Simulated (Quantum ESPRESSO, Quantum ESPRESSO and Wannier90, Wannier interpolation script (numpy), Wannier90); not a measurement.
# Spin Hall response of 1T WTe2 monolayer

Wanted: a Wannier model of 1T WTe2 monolayer with spin–orbit coupling and its spin Hall conductivity.

Program: Quantum ESPRESSO and Wannier90. Level of theory: PBE, plane waves, spinors with spin–orbit coupling; Wannier interpolation. Results are calculated unless marked as measured.

## Step 1: Set-up

The cell holds 3 atoms: 1 W and 2 Te. Cell: a = 4.116 Å, b = 4.116 Å, c = 16.460 Å, α = 90.0°, β = 90.0°, γ = 120.0°. own sheet built from covalent radii, 13 A of vacuum; start for a relaxation. Vacuum lies along c.

 

## Step 2: Coarse relaxation

The built sheet is only a guess, so atoms and in-plane cell are relaxed first, cheaply: no spin–orbit coupling and a coarse mesh. The height of the cell is held.

relax.in reads:

```
&control
  calculation = 'vc-relax', prefix = 'w', outdir = './tmp', pseudo_dir = './pseudo', forc_conv_thr = 2e-03, etot_conv_thr = 1e-5, nstep = 45
/
&system
  ibrav = 0, nat = 3, ntyp = 2
  ecutwfc = 72
  occupations = 'smearing', smearing = 'fd', degauss = 0.003675
/
&electrons
  conv_thr = 1e-09, mixing_beta = 0.4, electron_maxstep = 100
/
&ions
/
&cell
  cell_dofree = '2Dxy', press_conv_thr = 2.0
/
CELL_PARAMETERS angstrom
 4.1160000000 0.0000000000 0.0000000000
 -2.0580000000 3.5645610000 0.0000000000
 0.0000000000 0.0000000000 16.4600000000
ATOMIC_SPECIES
 W 1.0 W.upf
 Te 1.0 Te.upf
ATOMIC_POSITIONS crystal
 W 0.0000000000 0.0000000000 0.5000000000
 Te 0.3333333300 0.6666666700 0.6051655600
 Te 0.6666666700 0.3333333300 0.3948344400
K_POINTS automatic
 5 5 1 0 0 0
```

Run with:

```
$ OMP_NUM_THREADS=1 mpirun -n 4 pw.x -nk 4 -in relax.in > relax.out
```

The log of the run:

```text
[excerpt: banner, timings and solver notes left out]
Program PWSCF v.7.5 starts
     bravais-lattice index     =            0
     lattice parameter (alat)  =       7.7781  a.u.
     unit-cell volume          =    1629.7007 (a.u.)^3
     number of atoms/cell      =            3
     number of atomic types    =            2
     number of electrons       =        46.00
     number of Kohn-Sham states=           28
[...]
Called by electrons:
     Called by c_bands:
     Called by *egterg:
     Called by h_psi:
                                        0.00s GPU  (    1167 calls)
     General routines
     Parallel routines
=------------------------------------------------------------------------------=
   JOB DONE.
=------------------------------------------------------------------------------=
=------------------------------------------------------------------------------=
   JOB DONE.
=------------------------------------------------------------------------------=
[key lines of the parts left out:]
!    total energy              =    -571.10913616 Ry
the Fermi energy is     3.2864 ev
convergence has been achieved in  13 iterations
```

Elapsed: 5.4 min, on 4 MPI ranks of Arm Neoverse V1, shared host.

Over 13 geometries the lattice constant goes from 4.116 to 3.546 Å and the thickness between the outer atoms from 3.46 to 3.68 Å; the total force ends at 0.0011 eV/Å.

## Step 3: Relaxation

A finer mesh and a tighter force limit carry the relaxation on; a new start also renews the basis for the changed cell.

relax.in reads:

```
&control
  calculation = 'vc-relax', prefix = 'w', outdir = './tmp', pseudo_dir = './pseudo', forc_conv_thr = 4e-04, etot_conv_thr = 1e-5, nstep = 45
/
&system
  ibrav = 0, nat = 3, ntyp = 2
  ecutwfc = 72
  occupations = 'smearing', smearing = 'fd', degauss = 0.003675
/
&electrons
  conv_thr = 1e-09, mixing_beta = 0.4, electron_maxstep = 100
/
&ions
/
&cell
  cell_dofree = '2Dxy', press_conv_thr = 0.5
/
CELL_PARAMETERS angstrom
 3.5462062136 0.0000000000 0.0000000000
 -1.7731031068 3.0711046680 0.0000000000
 0.0000000000 0.0000000000 16.4600000000
ATOMIC_SPECIES
 W 1.0 W.upf
 Te 1.0 Te.upf
ATOMIC_POSITIONS crystal
 W 0.0000000000 -0.0000000000 0.5000000000
 Te 0.3333333333 0.6666666667 0.6117604338
 Te 0.6666666667 0.3333333333 0.3882395662
K_POINTS automatic
 7 7 1 0 0 0
```

The log of the run:

```text
[excerpt: banner, timings and solver notes left out]
[banner, memory and clock lines left out]
     bravais-lattice index     =            0
     lattice parameter (alat)  =       6.7014  a.u.
     unit-cell volume          =    1209.7205 (a.u.)^3
     number of atoms/cell      =            3
     number of atomic types    =            2
     number of electrons       =        46.00
     number of Kohn-Sham states=           28
[...]
total   stress  (Ry/bohr**3)                   (kbar)     P=       -0.18
  -0.00000080  -0.00000000   0.00000000           -0.12       -0.00        0.00
  -0.00000000  -0.00000080   0.00000000           -0.00       -0.12        0.00
   0.00000000   0.00000000  -0.00000207            0.00        0.00       -0.30
     XML data file, charge density, pseudopotentials, collected wavefunctions
                                        0.00s GPU  (     786 calls)
                                        0.00s GPU  (     786 calls)
[key lines of the parts left out:]
!    total energy              =    -571.10716479 Ry
the Fermi energy is     3.6444 ev
convergence has been achieved in  13 iterations
```

It took 2.6 min on 4 MPI ranks.

Over 10 geometries the lattice constant goes from 3.546 to 3.516 Å and the thickness between the outer atoms from 3.68 to 3.73 Å; the total force ends at 9.0e-4 eV/Å.

## Step 4: The state with spin–orbit coupling

A spin Hall current needs spin–orbit coupling here, so the states are spinors from the start. The run fixes the density and the energy scale for the windows of the Wannier step.

scf.in reads:

```
&control
  calculation = 'scf', prefix = 'w', outdir = './tmp', pseudo_dir = './pseudo'
/
&system
  ibrav = 0, nat = 3, ntyp = 2
  ecutwfc = 68
  occupations = 'smearing', smearing = 'fd', degauss = 0.003675
  nbnd = 59
  noncolin = .true., lspinorb = .true.
/
&electrons
  conv_thr = 1e-09, mixing_beta = 0.4, mixing_mode = 'plain', electron_maxstep = 100
/
CELL_PARAMETERS angstrom
 3.51558501 0.00000000 0.00000000
 -1.75779250 3.04458593 0.00000000
 0.00000000 0.00000000 16.46000000
ATOMIC_SPECIES
 W 1.0 W.upf
 Te 1.0 Te.upf
ATOMIC_POSITIONS crystal
 W -0.00000000 -0.00000000 0.50000000
 Te 0.33333333 0.66666667 0.61343074
 Te 0.66666667 0.33333333 0.38656926
K_POINTS automatic
 7 7 1 0 0 0
```

Run with:

```
$ OMP_NUM_THREADS=1 mpirun -n 4 pw.x -nk 4 -in scf.in > scf.out
```

The log of the run:

```text
[excerpt: banner, timings and solver notes left out]
[banner, memory and clock lines left out]
     bravais-lattice index     =            0
     lattice parameter (alat)  =       6.6435  a.u.
     unit-cell volume          =    1188.9190 (a.u.)^3
     number of atoms/cell      =            3
     number of atomic types    =            2
     number of electrons       =        46.00
     number of Kohn-Sham states=           59
     kinetic-energy cutoff     =      68.0000  Ry
     charge density cutoff     =     272.0000  Ry
     scf convergence threshold =      1.0E-09
     mixing beta               =       0.4000
     number of iterations used =            8  plain     mixing
     Exchange-correlation= PBE
                           (   1   4   3   4   0   0   0)
     Non magnetic calculation with spin-orbit
     celldm(1)=   6.643493  celldm(2)=   0.000000  celldm(3)=   0.000000
     celldm(4)=   0.000000  celldm(5)=   0.000000  celldm(6)=   0.000000
     crystal axes: (cart. coord. in units of alat)
               a(1) = (   1.000000   0.000000   0.000000 )
               a(2) = (  -0.500000   0.866025   0.000000 )
               a(3) = (   0.000000   0.000000   4.682009 )
     reciprocal axes: (cart. coord. in units 2 pi/alat)
               b(1) = (  1.000000  0.577350 -0.000000 )
               b(2) = (  0.000000  1.154701  0.000000 )
               b(3) = (  0.000000 -0.000000  0.213584 )
     PseudoPot. # 1 for W  read from file:
     ./pseudo/W.upf
     Pseudo is Norm-conserving + core correction, Zval = 14.0
     Generated using ONCVPSP code by D. R. Hamann
     PseudoPot. # 2 for Te read from file:
     ./pseudo/Te.upf
     Pseudo is Norm-conserving + core correction, Zval = 16.0
     Generated using ONCVPSP code by D. R. Hamann
     atomic species   valence    mass     pseudopotential
     W                14.00     1.00000     W ( 1.00)
     Te               16.00     1.00000     Te( 1.00)
     12 Sym. Ops., with inversion, found
   Cartesian axes
     site n.     atom                  positions (alat units)
         1        W      tau(   1) = (   0.0000000   0.0000000   2.3410044  )
         2        Te     tau(   2) = (  -0.0000000   0.5773503   2.8720881  )
         3        Te     tau(   3) = (   0.5000000   0.2886751   1.8099207  )
     number of k points=     8  Fermi-Dirac smearing, width (Ry)=  0.0037
                       cart. coord. in units 2pi/alat
        k(    1) = (   0.0000000   0.0000000   0.0000000), wk =   0.0204082
[... cut ...]
   -34.5816 -34.5816 -34.5752 -34.5752 -33.1736 -33.1736 -33.1609 -33.1609
   -33.1480 -33.1480 -33.1351 -33.1351 -33.1116 -33.1116 -33.1073 -33.1073
   -32.4842 -32.4842 -32.4412 -32.4412  -9.2089  -9.2089  -8.5614  -8.5614
    -1.7130  -1.7130  -0.8439  -0.8439   0.0463   0.0463   0.8028   0.8028
     1.0518   1.0518   1.9609   1.9609   2.6932   2.6932   3.9534   3.9534
     4.4582   4.4582   5.7164   5.7164   6.2815   6.2815   7.7450   7.7450
     8.4407   8.4407   9.1176
          k = 0.1429 0.4124 0.0000 ( 11237 PWs)   bands (ev):
   -70.8409 -70.8409 -42.2708 -42.2708 -34.6193 -34.6193 -34.6143 -34.6143
   -34.5838 -34.5838 -34.5757 -34.5757 -33.1751 -33.1751 -33.1576 -33.1576
   -33.1459 -33.1459 -33.1338 -33.1338 -33.1143 -33.1143 -33.1048 -33.1048
   -32.5199 -32.5199 -32.4312 -32.4312  -8.2769  -8.2769  -7.9940  -7.9940
    -1.9549  -1.9549  -1.4411  -1.4411  -0.5652  -0.5652   0.0744   0.0744
     0.5393   0.5393   1.1186   1.1186   3.0225   3.0225   3.8884   3.8884
     4.9175   4.9175   5.3038   5.3038   6.7564   6.7564   7.9443   7.9443
     8.7331   8.7331   9.3344
          k = 0.1429 0.5774 0.0000 ( 11272 PWs)   bands (ev):
   -70.8403 -70.8403 -42.2742 -42.2742 -34.6192 -34.6192 -34.6122 -34.6122
   -34.5848 -34.5848 -34.5762 -34.5762 -33.1760 -33.1760 -33.1567 -33.1567
   -33.1460 -33.1460 -33.1288 -33.1288 -33.1179 -33.1179 -33.1038 -33.1038
   -32.5361 -32.5361 -32.4263 -32.4263  -7.8370  -7.8370  -7.5170  -7.5170
    -2.9530  -2.9530  -1.7446  -1.7446  -0.4126  -0.4126   0.0424   0.0424
     0.3784   0.3784   0.9112   0.9112   2.8435   2.8435   4.4994   4.4994
     4.8972   4.8972   5.6903   5.6903   6.1066   6.1066   7.9027   7.9027
     8.2462   8.2462   9.9498
          k = 0.2857 0.4949 0.0000 ( 11241 PWs)   bands (ev):
   -70.8401 -70.8401 -42.2750 -42.2750 -34.6193 -34.6193 -34.6114 -34.6114
   -34.5828 -34.5828 -34.5784 -34.5784 -33.1770 -33.1770 -33.1563 -33.1563
   -33.1420 -33.1420 -33.1301 -33.1301 -33.1200 -33.1200 -33.1040 -33.1040
   -32.5311 -32.5311 -32.4336 -32.4336  -7.6244  -7.6244  -7.5628  -7.5628
    -2.2880  -2.2880  -1.5954  -1.5954  -0.9988  -0.9988  -0.3517  -0.3517
     0.1609   0.1609   0.3548   0.3548   3.5181   3.5181   3.7998   3.7998
     4.6975   4.6975   5.4307   5.4307   6.8440   6.8440   7.2486   7.2486
     9.0284   9.0284   9.5927
     the Fermi energy is     3.6498 ev
!    total energy              =    -571.20794827 Ry
     estimated scf accuracy    <          2.7E-10 Ry
     smearing contrib. (-TS)   =      -0.00049903 Ry
     internal energy E=F+TS    =    -571.20744924 Ry
     The total energy is F=E-TS. E is the sum of the following terms:
     one-electron contribution =   -1736.38460307 Ry
     hartree contribution      =     870.76506476 Ry
     xc contribution           =    -131.69944971 Ry
     ewald contribution        =     426.11153879 Ry
     convergence has been achieved in  10 iterations
     XML data file, charge density, pseudopotentials, collected wavefunctions
                                        0.00s GPU  (     115 calls)
                                        0.00s GPU  (     115 calls)
```

The job ended after 72 s (4 MPI ranks).

Read from the output:

* Fermi energy: 3.650 eV

The run, held to time reversal, converged; its Fermi energy lies at 3.65 eV on this program's zero.

## Step 5: Reference path

A path that lies mostly off the mesh serves as the test of the interpolation.

bands.in reads:

```
&control
  calculation = 'bands', prefix = 'w', outdir = './tmp', pseudo_dir = './pseudo', verbosity = 'low'
/
&system
  ibrav = 0, nat = 3, ntyp = 2
  ecutwfc = 68
  occupations = 'smearing', smearing = 'fd', degauss = 0.003675
  nbnd = 59
  noncolin = .true., lspinorb = .true.
/
&electrons
  conv_thr = 1e-09, mixing_beta = 0.4, mixing_mode = 'plain', electron_maxstep = 100, diago_full_acc = .true.
/
CELL_PARAMETERS angstrom
 3.51558501 0.00000000 0.00000000
 -1.75779250 3.04458593 0.00000000
 0.00000000 0.00000000 16.46000000
ATOMIC_SPECIES
 W 1.0 W.upf
 Te 1.0 Te.upf
ATOMIC_POSITIONS crystal
 W -0.00000000 -0.00000000 0.50000000
 Te 0.33333333 0.66666667 0.61343074
 Te 0.66666667 0.33333333 0.38656926
K_POINTS crystal_b
4
 0.00000000 0.00000000 0.00000000 10
 0.50000000 0.00000000 0.00000000 10
 0.33333333 0.33333333 0.00000000 10
 0.00000000 0.00000000 0.00000000 10
```

Run with:

```
$ OMP_NUM_THREADS=1 mpirun -n 4 pw.x -nk 4 -in bands.in > bands.out
```

The log of the run:

```text
[excerpt: banner, timings and solver notes left out]
[banner, memory and clock lines left out]
     bravais-lattice index     =            0
     lattice parameter (alat)  =       6.6435  a.u.
     unit-cell volume          =    1188.9190 (a.u.)^3
     number of atoms/cell      =            3
     number of atomic types    =            2
     number of electrons       =        46.00
     number of Kohn-Sham states=           59
     kinetic-energy cutoff     =      68.0000  Ry
     charge density cutoff     =     272.0000  Ry
     Exchange-correlation= PBE
[...]
-34.5770 -34.5770 -34.5764 -34.5764 -33.1724 -33.1724 -33.1664 -33.1664
   -33.1534 -33.1534 -33.1276 -33.1276 -33.1118 -33.1118 -33.1103 -33.1103
   -32.4647 -32.4647 -32.4268 -32.4268 -10.0957 -10.0957  -9.1029  -9.1029
    -2.7363  -2.7363   0.4815   0.4815   0.9126   0.9126   0.9129   0.9129
     2.1913   2.1913   2.9800   2.9800   2.9817   2.9817   4.3129   4.3129
     5.1355   5.1355   6.7096   6.7096   6.8734   6.8734   7.3059   7.3059
     7.4658   7.4658   8.2737
     XML data file, pseudopotentials, collected wavefunctions
                                        0.00s GPU  (     434 calls)
                                        0.00s GPU  (     434 calls)
```

Wall time 3.5 min (4 MPI ranks).

## Step 6: States on the Wannier mesh

This interface needs every point of a uniform mesh, without symmetry, and many empty states for the outer window.

nscf.in reads:

```
&control
  calculation = 'nscf', prefix = 'w', outdir = './tmp', pseudo_dir = './pseudo', verbosity = 'low'
/
&system
  ibrav = 0, nat = 3, ntyp = 2
  ecutwfc = 68
  occupations = 'smearing', smearing = 'fd', degauss = 0.003675
  nbnd = 122
  noncolin = .true., lspinorb = .true.
  nosym = .true., noinv = .true.
/
&electrons
  conv_thr = 1e-09, mixing_beta = 0.4, mixing_mode = 'plain', electron_maxstep = 100, diago_full_acc = .true.
/
CELL_PARAMETERS angstrom
 3.51558501 0.00000000 0.00000000
 -1.75779250 3.04458593 0.00000000
 0.00000000 0.00000000 16.46000000
ATOMIC_SPECIES
 W 1.0 W.upf
 Te 1.0 Te.upf
ATOMIC_POSITIONS crystal
 W -0.00000000 -0.00000000 0.50000000
 Te 0.33333333 0.66666667 0.61343074
 Te 0.66666667 0.33333333 0.38656926
K_POINTS crystal
25
 0.0000000000 0.0000000000 0.0000000000 0.04000000
 0.0000000000 0.2000000000 0.0000000000 0.04000000
 0.0000000000 0.4000000000 0.0000000000 0.04000000
 ... (the rest of the uniform mesh)
```

Run with:

```
$ OMP_NUM_THREADS=1 mpirun -n 4 pw.x -nk 4 -in nscf.in > nscf.out
```

The log of the run:

```text
[excerpt: banner, timings and solver notes left out]
[banner, memory and clock lines left out]
     bravais-lattice index     =            0
     lattice parameter (alat)  =       6.6435  a.u.
     unit-cell volume          =    1188.9190 (a.u.)^3
     number of atoms/cell      =            3
     number of atomic types    =            2
     number of electrons       =        46.00
     number of Kohn-Sham states=          122
     kinetic-energy cutoff     =      68.0000  Ry
     charge density cutoff     =     272.0000  Ry
[...]
16.6558  16.6558  16.7173  16.7173  17.5757  17.5757  17.6787  17.6787
    18.5120  18.5120  18.9190  18.9190  19.2948  19.2948  19.8684  19.8684
    20.0067  20.0067  20.1715  20.1715  20.4583  20.4583  20.7839  20.7839
    20.9791  20.9791  22.1402  22.1402  22.5652  22.5652  22.7040  22.7040
    23.2260  23.2260
     the Fermi energy is     3.4056 ev
     (compare with:     3.6498 eV, computed in scf)
     XML data file, pseudopotentials, collected wavefunctions
                                        0.00s GPU  (     473 calls)
                                        0.00s GPU  (     473 calls)
```

The job ended after 10 min (4 MPI ranks).

## Step 7: The interface to Wannier90

Overlaps between neighbouring points give spreads and the position operator; the spin matrices serve the spin current.

pw2wan.in reads:

```
&inputpp
  outdir = './tmp', prefix = 'w', seedname = 'w'
  write_mmn = .true., write_amn = .true., write_spn = .true., spn_formatted = .true.
/
```

Run with:

```
$ OMP_NUM_THREADS=1 mpirun -n 4 pw2wannier90.x -in pw2wan.in > pw2wannier90.out
```

The log of the run:

```text
[excerpt: banner, timings and solver notes left out]
[banner, memory and clock lines left out]
     Reading nscf_save data
     ./tmp/w.save/
     IMPORTANT: XC functional enforced from input :
     Exchange-correlation= PBE
                           (   1   4   3   4   0   0   0)
     Any further DFT definition will be discarded
     Please, verify this is what you really want
     Reading collected, re-writing distributed wavefunctions
      Spin CASE ( non-collinear )
  Wannier mode is: standalone
  -----------------
  *** Reading nnkp
  -----------------
[...]
0.000000    0.000000    2.341004  2  1  1    1.000000
[... cut ...]
  *** Compute  A projections
  Number of local k points =       25
  AMN calculated
  ---------------
  *** Compute  M
  ---------------
  Number of local k points =       25
  MMN calculated
  ------------------
  *** Compute  Spin
  ------------------
  Number of local k points =       25
  SPIN calculated
  *** Orbital terms are not computed
  *** SHC terms are not computed
  ----------------
  *** Write bands
  ----------------
  *** Plot info is not printed
  *** Parity info is not printed
  ------------
  *** Stop pp
  ------------
     Internal routines:
     Internal routines:
```

Run time: 55 s. Hardware: 4 MPI ranks.

(Part 1 of 3 ends here.)

[Logs and program files are shortened in this print: banners, set-up blocks, solver, clock and traceback lines can be left out without a mark of their own.]

[Logs are printed without paths, hosts, clocks, repeated set-up lines and the standing remarks that a program may print on its own settings, such as how far it seeks lower states.]

[Hosts, paths, dates, database ids (printed as entryN), source tags and the programs' standing remarks are cut or masked in the printed files.]

[Where a cell is said to come from a database of computed structures, the database is the Materials Project.]

[Lattice constants of own cells that a recipe calls measured were typed without a cited source.]
